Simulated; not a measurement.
# Phonon-limited resistivity of Mg-Sc stack of (100) layers, part 4 of 4

Question: is the lattice of Mg-Sc stack of (100) layers stable, and if so, what are its coupling constant and resistivity?

DFT PBEsol, scalar-relativistic, plane waves, PAW; PAW set soft_1.

So far, coupling constant λ: step 6 (electron–phonon run: q 2×2×1, k 6×6×1, scattering 8×8×1) 1.18. Also log mean phonon energy ħω_log (meV): step 6 6.44.

### 7. Coupling and resistivity: q 2×2×1, k 8×8×1, scattering 12×12×1

The next rung changes the k mesh of the density and its response; the scattering mesh, which samples the Fermi surface.

Contents of input.yaml:

```yaml
crystal:
  lattice:
    - [3.0907896457, 0.0, 0.0]
    - [0.0, 3.0907896457, 0.0]
    - [0.0, 0.0, 28.4434864415]
  atoms:
    - { symbol: Mg, position: [0.0, 0.0, 0.1961753049] }
    - { symbol: Sc, position: [0.5, 0.5, 0.2721828912] }
  periodic: [true, true, false]
kpoints:
  mp_grid: { grid: [8, 8, 1] }
hamiltonian:
  xc: pbesol
  pseudopotentials: { kind: paw, paw: { folder: soft_1 }, xc_functional: pbe }
scf:
  occupations: { method: methfessel_paxton, width: 0.2 }
output:
  eigenvalues: true
phonons:
  method: dfpt
  qmesh: [2, 2, 1]
  temperatures: { t_max: 1000, t_step: 50 }
  qpath:
    path: [[0.0, 0.0, 0.0], [0.0, 0.5, 0.0], [0.5, 0.5, 0.0], [0.0, 0.0, 0.0]]
    npoints: 10
  electrical_resistivity:
    mesh: [12, 12, 1]
    temperatures: [20.0, 50.0, 77.0, 100.0, 150.0, 200.0, 300.0, 400.0, 600.0, 800.0]
  superconductivity: { mesh: [12, 12, 1] }
```

Started as:

```
> dft run input.yaml --threads 4 --pin off --max-ram 12288MiB --backend cpu --events-out ev --progress --plain --runs-dir out
```

The program printed:

```text
[the first part of the log is left out]
  E_nonlocal   = 341.444391
  E_hartree    = 12824.553794
  E_xc         = -109.008865
  E_vxc        = -136.030228  (∫ρ·V_xc dr)
  E_paw        = -1257.566445  (= ΣΔE_a)
  E_vpaw       = -216.176291  (= ΣTr[D̂ρ^β])
  E_aug_tail   = -0.000107  (compensation charges beyond the density's cutoff)
  E_ewald      = 10567.404562
  E_core_change = 0.187888  (= ΣΔE_core)
  E_smearing   = -0.008493  (= −TS)
  E_closure    = -0.000000  (closes the sum)
  Σ components = -4022.020225   (vs F -4022.020225, Δ=0.00e0)
--- Band table (eV; the first three rows and the last of 15) ---
  k-point 0: bands = ["-78.6179", "-52.8923", "-45.5916", "-45.5317", "-45.5317", "-31.7162", "-31.3865", "-31.3865", "-8.6114", "-5.9729", "-3.4449", "-3.2853", "-2.7398", "-0.8105", "-0.8105"]
  k-point 1: bands = ["-78.6177", "-52.8866", "-45.5913", "-45.5354", "-45.5314", "-31.7102", "-31.4398", "-31.3820", "-8.3567", "-5.7101", "-3.3187", "-3.2211", "-2.5890", "-0.9944", "-0.7731"]
  k-point 2: bands = ["-78.6171", "-52.8728", "-45.5905", "-45.5441", "-45.5307", "-31.6958", "-31.5666", "-31.3711", "-7.6245", "-4.9864", "-3.2491", "-3.0409", "-2.2077", "-1.0850", "-0.6942"]
  k-point 14: bands = ["-78.6148", "-52.8155", "-45.5871", "-45.5539", "-45.5539", "-31.6944", "-31.6944", "-31.6375", "-4.6542", "-3.2627", "-3.2627", "-1.8122", "-0.5217", "-0.5217", "0.9322"]
--- Phonons (Γ-DFPT): 4 representative perturbations + reference (Σ response iterations 18) ---
  ASR residual: 5.992e-5 → 0.000e0 eV/Å²; symmetrization residual: 2.163e-7 eV/Å²
  ASR residual per site (eV/Å²): 5.99e-5 2.81e-5
  Γ frequencies (cm⁻¹): 0.00 0.00 0.00 171.63 171.63 208.63
--- Phonons (arbitrary-q DFPT): 3 irreducible q on the 2×2×1 mesh ---
  q = [0.0000, 0.0000, 0.0000] (star 1, of the zone-centre solve; hermiticity 1.71e-7, symmetrization 5.45e-12): -0.00 0.00 0.00 171.63 171.63 208.63
  q = [0.0000, -0.5000, 0.0000] (star 2, 6 solved perturbations on 25 of 64 k-point pairs; hermiticity 5.39e-9, symmetrization 4.32e-10): 41.45 84.07 116.21 133.80 205.82 241.78
  q = [-0.5000, -0.5000, 0.0000] (star 1, 4 solved perturbations in 80 linear systems a pass and spin channel, the states on 25 of 64 k-point pairs; hermiticity 1.58e-8, symmetrization 1.26e-10): 95.93 193.52 218.16 218.16 243.41 243.41
  sum rule: each row above includes the acoustic sum rule's correction from the zone centre's row sums; it moved no ω² by more than (0.82 cm⁻¹)²
  mesh force constants: q→R imaginary residual 1.16e-17; ASR residual 5.992e-5 → 0.000e0 eV/Å²; symmetrization residual 8.882e-16 eV/Å²
  interpolated dispersion: 31 rows × 6 modes
  density of states and harmonic sums: on the 20×20×1 q-mesh, interpolated from the force constants of a 2×2×1 supercell (no non-analytic term)
  largest difference from the sums on the solved wave vectors: F 1.34e-1 eV, S 1.93e-4 and C_V 5.97e-5 eV/K
  zero-point energy: 0.056065 eV/cell   skipped modes (ω ≤ 0): 8, of them read as no rigid motion or as one in doubt: 5 (5.000e-2 modes/cell left out, lowest -10.89 cm⁻¹)   left out of the sums: 9.58e-3 of the cell's modes: C_V's classical limit lies that fraction below 3 k_B per atom; for a crystal, a wire or a layer, F and S can be off by more, and a phonons.interpolated_qmesh denser along its periods is the remedy for the sampling
Error: electrical resistivity: the mode of lowest frequency at the wavevector [0.0000, 0.1667, 0.0000] is imaginary, -11.21 cm⁻¹ (written negative): every mode at the wavevectors of the force constants' own supercell is real, and this one is interpolated between them; take force constants of more repeats (phonons.supercell, under dfpt phonons.qmesh), or, with a block electrical_resistivity or superconductivity, name a file of force constants under which the crystal is stable (phonons.electron_phonon_force_constants)
The harmonic force constants that this run solved are whole in <dir>
```

The job ended after 49 s (4 threads of Arm Neoverse V1, shared host; peak memory 0.9 GiB).

The run ended with an error.

The program's message: “electrical resistivity: the mode of lowest frequency at the wavevector [0.0000, 0.1667, 0.0000] is imaginary, -11.21 cm⁻¹ (written negative): every mode at the wavevectors of the force constants' own …”

The run stops because a mode is imaginary on the scattering mesh, where no scattering rate is defined; denser k meshes, other smearings and, between solved wavevectors, finer q meshes show whether the instability is real.

### 8. Results

* run: PBEsol, q 2×2×1, k 6×6×1, scattering 8×8×1
* coupling constant λ: 1.18
* log mean phonon energy ħω_log: 6.44 meV
* states at the Fermi level: 2.04 states/eV/spin/cell
* sheet resistance at 300 K: 1624 Ω per square
* change between its two finest scattering meshes: λ 32 %, resistivity at 300 K 167 %
* time of that run: 44 s

In words: On the last rung that gave a resistivity at the base settings (q 2×2×1, k 6×6×1, scattering 8×8×1), Mg-Sc stack of (100) layers has λ = 1.2 and a phonon-limited sheet resistance of 1624 Ω per square at 300 K. The coupling constant from the curve is λ = 1.2; modes below 9.10 meV give half. The coupling is strong (λ = 1.2), so phonons raise the electrons' mass at the Fermi surface by about 118 %, if this value holds on finer meshes. A finer rung stopped at an imaginary mode of its scattering step, so the stability of the lattice, and with it these numbers, is not settled. By the run's own test λ moves by 32 % between the two scattering meshes. Values of ρ(T) under 50 K rest on the softest modes, mostly interpolated ones, and are the least sure of the table. The high-temperature form ρ = 2π k_B T λ_tr/(ħ ε₀ ω_p²) gives 456 μΩ cm along x at 300 K, against 462 from the Boltzmann equation. By their share in the modes' patterns, Sc atoms take 76 % of λ. The three lowest branches give 91 % of λ. By the run's own test, which takes the component that moves most, the resistivity at 300 K moves by 167 % between its two finest scattering meshes, so it is not converged. In the run quoted no mode is imaginary at the wavevectors of the 2×2×1 mesh; another run of the session found or stopped at an imaginary mode. Only scattering by harmonic phonons counts; impurities, grain boundaries and thermal expansion are left out. The resistivity belongs to the whole cell, vacuum included; the sheet resistance is the quantity that does not depend on the vacuum. The PAW files were made for PBE; under other functionals the run regenerates their frozen core. The c of the given cell is the typed one; the program laid its own vacuum and ran the layer in a cell 28.4 Å high. The structure was built by hand as an ordered model, and its stability against other phases was not tested.

[Logs are printed without paths, hosts, clocks, repeated set-up lines and the standing remarks that a program may print on its own settings, such as how far it seeks lower states.]

[Hosts, paths, dates, database ids (printed as entryN), source tags and the programs' standing remarks are cut or masked in the printed files.]
